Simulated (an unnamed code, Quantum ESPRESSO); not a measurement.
# Evanescent states of HfO2, fluorite type, lattice constant set to 4.993 Å, part 3 of 4

Aim: how fast states decay in the gap of HfO2, fluorite type, lattice constant set to 4.993 Å.

Quantum ESPRESSO 7.5; plane-wave DFT, LDA, JTH PAW pseudopotentials; cross-check by the unnamed code with PAW datasets.

So far. Step 2 (Self-consistent run): The run needed 12 iterations to bring the estimated error under 1e-09 Ry.

## 4. Complex bands with pwcond.x, with epsproj = 0.001

Level of this step: complex band structure by pwcond; plane-wave DFT, LDA, JTH PAW pseudopotentials (Quantum ESPRESSO).

A sensitivity test on the input.

cbs.w.in reads:

```
&inputcond
  outdir = './out'
  prefixl = 'scf'
  band_file = 'cbs.w'
  ikind = 0
  ewind = 4.0
  epsproj = 0.001
  nz1 = 7
  energy0 = 7.44
  denergy = -0.24
/
4
  0.00000000 0.00000000 1.00000000
  0.50000000 0.00000000 1.00000000
  0.50000000 0.50000000 1.00000000
  0.25000000 0.00000000 1.00000000
40
```

On the command line:

```sh
$ OMP_NUM_THREADS=1 mpirun -n 2 pwcond.x -in cbs.w.in > cbs.w.out
```

Numbers of over 12 decimals in the logs are rounded to 6 here.

Output:

```text
[banner, memory and clock lines left out]
Program PWCOND v.7.5 starts
[citation notice left out]

[...]
./out/scf.save/
     file Hf.LDA_PW-JTH.UPF: wavefunction(s)  5S 5P 6P 5D 0D renormalized
     file O.LDA_PW-JTH.UPF: wavefunction(s)  0S 2P 0P renormalized

     IMPORTANT: XC functional enforced from input :
     Exchange-correlation= PW
                           (   1   4   0   0   0   0   0)
     Any further DFT definition will be discarded
     Please, verify this is what you really want

     Reading collected, re-writing distributed wavefunctions

===== INPUT FILE containing the left lead =====

     GEOMETRY:

     lattice parameter (alat)  =       6.6718  a.u.
     the volume                =     420.0019 (a.u.)^3
     the cross section         =      44.5134 (a.u.)^2
     l of the unit cell        =       1.4142 (alat)
     number of atoms/cell      =            6
     number of atomic types    =            2

     crystal axes: (cart. coord. in units of alat)
               a(1) = (  1.0000  0.0000  0.0000 )
               a(2) = (  0.0000  1.0000  0.0000 )
               a(3) = (  0.0000  0.0000  1.4142 )

   Cartesian axes

     site n.     atom                  positions (alat units)
          1        Hf     tau(  1)=(  0.0000  0.0000  1.4142  )
          2        O      tau(  2)=(  0.5000  0.0000  0.3536  )
          3        O      tau(  3)=(  0.0000  0.5000  0.3536  )
          4        Hf     tau(  4)=(  0.5000  0.5000  0.7071  )
          5        O      tau(  5)=(  0.5000  0.0000  1.0607  )
          6        O      tau(  6)=(  0.0000  0.5000  1.0607  )

     nr1s                      =           30
     nr2s                      =           30
     nr3s                      =           45
     nr1sx                     =           30
     nr2sx                     =           30
     nr3sx                     =           45
     nr1                       =           45
     nr2                       =           45
     nr3                       =           60
     nr1x                      =           45
     nr2x                      =           45
     nr3x                      =           60

 _______________________________
  Radii of nonlocal spheres:

     type       ibeta     ang. mom.          radius (alat units)
       Hf         1         0                    0.3590
       Hf         2         0                    0.3590
       Hf         3         1                    0.3590
       Hf         4         1                    0.3590
       Hf         5         2                    0.3590
       Hf         6         2                    0.3590
       O          1         0                    0.2118
       O          2         0                    0.2118
       O          3         1                    0.2118
       O          4         1                    0.2118
----- General information -----

----- Complex band structure calculation -----

     nrx                       =           30
     nry                       =           30
     nz1                       =            7

     energy0               =         7.4E+00
     denergy               =        -2.4E-01
     nenergy               =         40
     ecut2d                =         4.5E+01
     ewind                 =         4.0E+00
     epsproj               =         1.0E-03

     number of k_|| points=    4
                       cryst. coord.
        k(    1) = (   0.0000000   0.0000000), wk =   0.2500000
        k(    2) = (   0.5000000   0.0000000), wk =   0.2500000
        k(    3) = (   0.5000000   0.5000000), wk =   0.2500000
        k(    4) = (   0.2500000   0.0000000), wk =   0.2500000
----- Information about left lead -----

     nocros                   =           18
     noins                    =           50
     norb                     =           86
     norbf                    =           86
     nrz                      =           45

      iorb      type   ibeta   ang. mom.   m       position (alat)
        1        1       1        0        1   taunew(   1)=(  0.0000  0.0000  0.0000)
        2        1       2        0        1   taunew(   2)=(  0.0000  0.0000  0.0000)
[...]
86        1       6        2        5   taunew(  86)=(  0.0000  0.0000  1.4142)
 ngper, shell number =          161          25
 ngper, n2d =          161          76
---  E-Ef =    7.4400000  k =    0.0000000   0.0000000
---  ie =          1  ik =          1
 Nchannels of the left tip =            2
 Right moving states:
   k1(2pi/a)   k2(2pi/a)   E-Ef (eV)
   0.1476151  -0.0000000   7.4400000
   0.3538335   0.0000000   7.4400000
 Left moving states:
   k1(2pi/a)   k2(2pi/a)   E-Ef (eV)
  -0.1476151  -0.0000000   7.4400000
  -0.3538335   0.0000000   7.4400000

---  E-Ef =    7.2000000  k =    0.0000000   0.0000000
---  ie =          2  ik =          1
 Nchannels of the left tip =            2
 Right moving states:
   k1(2pi/a)   k2(2pi/a)   E-Ef (eV)
   0.0870444  -0.0000000   7.2000000
   0.3129056   0.0000000   7.2000000
 Left moving states:
   k1(2pi/a)   k2(2pi/a)   E-Ef (eV)
  -0.0870444  -0.0000000   7.2000000
  -0.3129056   0.0000000   7.2000000
[... further energies and points left out ...]
---  E-Ef =   -1.6800000  k =    0.2500000   0.0000000
---  ie =         39  ik =          4
 Nchannels of the left tip =            2
 Right moving states:
   k1(2pi/a)   k2(2pi/a)   E-Ef (eV)
   0.2736218   0.0000000  -1.6800000
  -0.3155102  -0.0000000  -1.6800000
 Left moving states:
   k1(2pi/a)   k2(2pi/a)   E-Ef (eV)
  -0.2736218   0.0000000  -1.6800000
   0.3155102   0.0000000  -1.6800000

---  E-Ef =   -1.9200000  k =    0.2500000   0.0000000
---  ie =         40  ik =          4
 Nchannels of the left tip =            2
 Right moving states:
   k1(2pi/a)   k2(2pi/a)   E-Ef (eV)
   0.1960523  -0.0000000  -1.9200000
  -0.3508616  -0.0000000  -1.9200000
 Left moving states:
   k1(2pi/a)   k2(2pi/a)   E-Ef (eV)
  -0.1960523  -0.0000000  -1.9200000
   0.3508616   0.0000000  -1.9200000

[...]
```

Hardware: 2 MPI ranks of AMD EPYC 9R45, shared host.

The changed values were drawn from a wide range, not chosen for quality; the comparison shows what they did here together.

Beside the run it was changed from:

| quantity | this run | unchanged run | difference |
| --- | --- | --- | --- |
| peak of the smallest κ at the zone centre (Å⁻¹) | 0.269 | 0.268 | 0.0010 |
| peak of the smallest κ at (1/2, 0) (Å⁻¹) | 0.491 | 0.492 | -0.0010 |
| peak of the smallest κ at (1/2, 1/2) (Å⁻¹) | 0.484 | 0.485 | -0.0010 |

The physical values in this table move by up to 0.37 %.

## 5. Complex bands with pwcond.x, with kind = 1

One more run, with a changed input.

cbs.bad.in reads:

```
&inputcond
  outdir = './out'
  prefixl = 'scf'
  band_file = 'cbs.bad'
  ikind = 0
  ewind = 4.0
  epsproj = 1e-05
  nz1 = 7
  kind = 1
  energy0 = 7.44
  denergy = -0.24
/
4
  0.00000000 0.00000000 1.00000000
  0.50000000 0.00000000 1.00000000
  0.50000000 0.50000000 1.00000000
  0.25000000 0.00000000 1.00000000
40
```

On the command line:

```sh
$ OMP_NUM_THREADS=1 mpirun -n 2 pwcond.x -in cbs.bad.in > cbs.bad.out
```

Output:

```text
[banner, memory and clock lines left out]
Program PWCOND v.7.5 starts

          URL

 %%%%%%%%%%%%%%%%%%%%%%%%%%%%%%%%%%%%%%%%%%%%%%%%%%%%%%%%%%%%%%%%%%%%%%%%%%%%%%
     Error in routine do_cond (5010):
     reading inputcond namelist
 %%%%%%%%%%%%%%%%%%%%%%%%%%%%%%%%%%%%%%%%%%%%%%%%%%%%%%%%%%%%%%%%%%%%%%%%%%%%%%

     stopping ...
[the rest left out]
```

The input was rejected at the start.

A key was misspelt on purpose.

The message: “do_cond (5010): reading inputcond namelist”. The namelist reader stops at a key that the namelist doesn't hold; the line has to be put right or, where the proper key already stands in the input, deleted.

## 6. The same in the unnamed code

As a check, the same structure is run in the unnamed code.

Level of this step: plane-wave DFT, LDA, unnamed-code PAW (unnamed code).

input.yaml reads:

```yaml
crystal:
  lattice:
    - [3.5305841585, 0.0, 0.0]
    - [0.0, 3.5305841585, 0.0]
    - [0.0, 0.0, 4.993]
  atoms:
    - { symbol: Hf, position: [0.0, 0.0, 0.0] }
    - { symbol: O, position: [0.5, 0.0, 0.25] }
    - { symbol: O, position: [0.0, 0.5, 0.25] }
    - { symbol: Hf, position: [0.5, 0.5, 0.5] }
    - { symbol: O, position: [0.5, 0.0, 0.75] }
    - { symbol: O, position: [0.0, 0.5, 0.75] }
kpoints:
  mp_grid: { grid: [8, 8, 6] }
hamiltonian:
  xc: lda
scf:
  occupations: { method: fixed }
  convergence: { dr2_threshold: 1.0e-09 }
output:
  transmission:
    leads: [[0, 0]]
    kpoints: [[0, 0], [0.5, 0], [0.5, 0.5], [0.25, 0]]
    e_range: [-1.92, 7.44]
    de: 0.24
```

On the command line:

```sh
$ dft run input.yaml --threads 2 --pin off --max-ram 4096MiB --backend cpu --events-out ev --progress --plain --runs-dir out
```

Output:

```text
Engine: dft, x86_64-unknown-linux-gnu
Pseudopotentials: kind: paw
Pseudopotential: Hf, paw, valence charge 26, recommended cutoff 420 eV (normal), Hf.paw
Pseudopotential: O, paw, valence charge 6, recommended cutoff 420 eV (normal), O.paw
Functional definition: SPW92
  exchange = slater_x
  correlation = pw_c
Crystal: 6 atoms, lattice volume = 62.238 Å³
Basis set: ecut = 420 eV, 1229 PW (Γ)
Bands: 46, of which v1, the nominal top of the filled ones, is band 38 counted from 1 (37 counted from 0)
Symmetry: 32 space group operations
Space group: Fm-3m (ITA 225), of the structure as read, at distance tolerance 4.0e-5 Å
k-points: 60 of 384
Non-local potential: Hf, projectors of the file, l = 0: 3, l = 1: 2, l = 2: 2, l = 3: 3
Non-local potential: O, projectors of the file, l = 0: 2, l = 1: 2, l = 2: 1
PAW form: soft (Blöchl's): semilocal exchange-correlation on the pseudo side does not see the compensation charge
PAW frozen core: Hf, regenerated for the run's functional, and the local potential with it (the file was generated under x = pbe(κ = 0.804, μ = 0.219515), c = pbe(β = 0.066725))
PAW frozen core: O, regenerated for the run's functional, and the local potential with it (the file was generated under x = pbe(κ = 0.804, μ = 0.219515), c = pbe(β = 0.066725))
PAW one-centre angular grid: Hf, 590 points (default); XC on 64 Gauss nodes
PAW one-centre angular grid: O, 110 points (default); XC on 64 Gauss nodes
Initial density: superposition of atomic densities (neutral atoms: chi_scale 0, normalization atom), corrected by the library's trained network
Initial wavefunctions: pseudopotential atomic-orbital guess
Functional: x = slater, c = lda
SCF iter   1: F=—  HF=-33186.019598 eV  |F-HF|=—  |Δ(HF+E_count)|=         —  Δρ=1.88e-2  dr2=1.88e-1  ethr=1.77e-3  ⟨swp⟩=4.1  Hψ=7678  notcnv=0  defer=288
preconditioner: auto → Resta (q_TF=auto, 2.821 Å⁻¹)  ε∞=5.8  [insulator: Δε(μ)=3.447 eV  Ē_g=18.274 eV  n_scr=28 (ndim 8)  ℏωp=39.9 eV  f_vac=0.060  ε∞_Penn≈5.8]
SCF iter   2: F=—  HF=-33185.971725 eV  |F-HF|=—  |Δ(HF+E_count)|=   4.79e-2  Δρ=4.47e-3  dr2=3.92e-3  ethr=2.47e-4  ⟨swp⟩=2.0  Hψ=4529  notcnv=0  defer=349
SCF iter   3: F=—  HF=-33185.970767 eV  |F-HF|=—  |Δ(HF+E_count)|=   9.58e-4  Δρ=2.34e-3  dr2=1.42e-3  ethr=5.15e-6  ⟨swp⟩=2.0  Hψ=4306  notcnv=0  defer=357
SCF iter   4: F=—  HF=-33185.970549 eV  |F-HF|=—  |Δ(HF+E_count)|=   2.18e-4  Δρ=6.19e-4  dr2=1.37e-4  ethr=1.86e-6  ⟨swp⟩=2.0  Hψ=3923  notcnv=0  defer=245
SCF iter   5: F=—  HF=-33185.970397 eV  |F-HF|=—  |Δ(HF+E_count)|=   1.52e-4  Δρ=1.19e-4  dr2=5.15e-6  ethr=1.80e-7  ⟨swp⟩=2.3  Hψ=4603  notcnv=0  defer=233
SCF iter   6: F=—  HF=-33185.970401 eV  |F-HF|=—  |Δ(HF+E_count)|=   3.67e-6  Δρ=2.30e-5  dr2=4.30e-7  ethr=6.78e-9  ⟨swp⟩=2.0  Hψ=4438  notcnv=0  defer=233
SCF iter   7: F=—  HF=-33185.970400 eV  |F-HF|=—  |Δ(HF+E_count)|=   2.02e-7  Δρ=7.30e-6  dr2=3.45e-8  ethr=5.65e-10  ⟨swp⟩=2.0  Hψ=4728  notcnv=0  defer=233
SCF iter   8: F=—  HF=-33185.970400 eV  |F-HF|=—  |Δ(HF+E_count)|=   1.08e-9  Δρ=1.76e-6  dr2=2.20e-9  ethr=4.54e-11  ⟨swp⟩=2.1  Hψ=4152  notcnv=0  defer=233
SCF iter   9: F=-33185.970400 eV  HF=-33185.970400 eV  |F-HF|=2.91e-11  |Δ(HF+E_count)|=  1.24e-10  Δρ=2.98e-7  dr2=3.88e-11  ethr=1.32e-12  ⟨swp⟩=9.2  Hψ=9163  notcnv=0
SCF 1 converged in 9 iterations: F = -33185.970400 eV  dr2 = 3.88e-11
  greatest PAW one-centre occupation: 0.999 electrons in one spin orbital (limit 2), on the Hf atom at site 3 (counted from 0), in its partial waves of l = 3
transmission: 8 of 32 steps passed
transmission: 16 of 32 steps passed
transmission: 24 of 32 steps passed
transmission: 32 of 32 steps passed
SCF converged after 9 iterations
Free energy (F): -33185.970400 eV
Harris-Foulkes:  -33185.970400 eV  (|F-HF|=2.91e-11)
Internal energy: -33185.970400 eV  (E = F + TS)
E sigma→0 (E₀):  -33185.970400 eV
Fermi energy:    16.618180 eV
--- Per-component energies (eV) ---
  E_band       = 156.455975
  E_kinetic    = 1547.272285
  E_local      = -11232.710176  (includes V_loc(G=0)·N_el)
  E_nonlocal   = -2262.470215
  E_hartree    = 5163.577470
  E_xc         = -887.247968
  E_vxc        = -909.065649  (∫ρ·V_xc dr)
  E_paw        = -13959.768810  (= ΣΔE_a)
  E_vpaw       = 2686.264140  (= ΣTr[D̂ρ^β])
  E_aug_tail   = 0.009999  (compensation charges beyond the density's cutoff)
  E_ewald      = -11559.935156
  E_core_change = 5.302171  (= ΣΔE_core)
  E_smearing   = -0.000000  (= −TS)
  E_closure    = -0.000000  (closes the sum)
  Σ components = -33185.970400   (vs F -33185.970400, Δ=0.00e0)
--- Band table (eV; the first three rows and the last of 60) ---
  k-point 0: bands = [... 34 lower, 15.9672, 15.9672, 15.9672, 16.6182, 20.2909, 20.3899, 20.3899, 22.1704, ... 4 higher]
  k-point 1: bands = [... 34 lower, 15.2721, 15.9829, 15.9829, 16.0682, 20.4390, 20.4866, 20.6751, 22.0193, ... 4 higher]
  k-point 2: bands = [... 34 lower, 15.5941, 15.5941, 15.9889, 15.9889, 20.7633, 20.7970, 21.0530, 21.6380, ... 4 higher]
  k-point 59: bands = [... 34 lower, 15.0643, 15.0643, 16.3910, 16.3910, 21.4207, 21.4207, 21.7873, 21.7873, ... 4 higher]
--- Transmission ---
  basis      : 109 plane waves across, 8 finite elements along
  points     : 4, as listed
  energies   : 40 from -1.920000 to 7.440000 eV about the Fermi level, 0.240000 eV apart; the leads are filled to 1.836355 eV, and channels, transmission and decay are at 1.920000 eV
  crystal 0  : O4Hf2, at the sites [0, 0], period 4.9930 Å: whole cells are its period
    offset         : up to 0.0000 Å between an atom of the period and one for which it stands
    channels       : 0.000000e0 a spin
    conductance    : none, the energies end too early or step too widely for 300 K: set another output.transmission.e_range or a lower de, or, where they end at an eighth of basis.ecutwfc, a higher one
    slowest decay  : 0.2680 /Å at (0.0000, 0.0000)
```

Elapsed: 10 s, on 2 threads; peak memory 0.44 GiB; 14 s of CPU time.

This step gave:

| Property | Result |
| --- | --- |
| free energy | -33185.9704 eV |
| gap by band count | 3.673 eV |
| symmetry operations | 32 |
| slowest decay at the grid energy nearest mid-gap | 0.268 Å⁻¹ |
| peak of the smallest κ at the zone centre | 0.2680 Å⁻¹ |
| peak of the smallest κ at (1/2, 0) | 0.4938 Å⁻¹ |
| peak of the smallest κ at (1/2, 1/2) | 0.4841 Å⁻¹ |
| peak of the smallest κ at (1/4, 0) | 0.3283 Å⁻¹ |
| valence top, on the run's zero | 16.62 eV |

K across = (0, 0) in the cell's reciprocal vectors; values within 0.0025 1/Å of each other count once, columns are sorted by size at each energy, a dash where no further value was kept. The Im kz of the slowest decaying states by energy, zero at the highest filled level of the SCF mesh:

| energy (eV) | decay 1 (Å⁻¹) | decay 2 (Å⁻¹) | decay 3 (Å⁻¹) |
| --- | --- | --- | --- |
| -1.92 | 0.161 | 0.826 | 0.963 |
| -1.68 | 0.779 | 0.947 | 1.15 |
| -1.20 | 0.650 | 0.915 | 1.11 |
| -0.96 | 0.546 | 0.897 | 1.09 |
| -0.72 | 0.326 | 0.880 | 1.07 |
| -0.24 | 0.145 | 0.445 | 0.842 |
| 0.00 | 0.0191 | 0.177 | 0.514 |
| 0.24 | 0.132 | 0.202 | 0.562 |
| 0.72 | 0.218 | 0.236 | 0.629 |
| 0.96 | 0.246 | 0.653 | 0.730 |
| 1.20 | 0.257 | 0.269 | 0.673 |
| 1.68 | 0.267 | 0.304 | 0.645 |
| 1.92 | 0.268 | 0.318 | 0.612 |
| 2.16 | 0.266 | 0.329 | 0.576 |
| 2.64 | 0.254 | 0.346 | 0.490 |
| 2.88 | 0.241 | 0.351 | 0.437 |
| 3.36 | 0.189 | 0.287 | 0.358 |
| 3.60 | 0.133 | 0.142 | 0.275 |
| 3.84 | 0.357 | 0.512 | 0.752 |
| 4.32 | 0.351 | 0.423 | 0.748 |
| 4.56 | 0.0935 | 0.345 | 0.381 |
| 4.80 | 0.223 | 0.337 | 0.341 |
| 5.28 | 0.259 | 0.315 | 0.327 |
| 5.52 | 0.210 | 0.301 | 0.355 |
| 5.76 | 0.145 | 0.233 | 0.282 |
| 6.24 | 0.233 | 0.398 | 0.401 |
| 6.48 | 0.197 | 0.408 | 0.449 |
| 6.72 | 0.148 | 0.414 | 0.489 |
| 7.20 | 0.420 | 0.549 | 0.608 |
| 7.44 | 0.422 | 0.572 | 0.581 |

(Part 3 of 4 ends here.)

[Logs are printed without paths, hosts, clocks, repeated set-up lines and the standing remarks that a program may print on its own settings, such as how far it seeks lower states.]

[Hosts, paths, dates, database ids (printed as entryN), source tags and the programs' standing remarks are cut or masked in the printed files.]

[Maps of the electrostatic potential energy from the unnamed code leave out the sawtooth potential of an applied field or a dipole correction, so their vacuum need not be flat; planar profiles and work functions include it.]
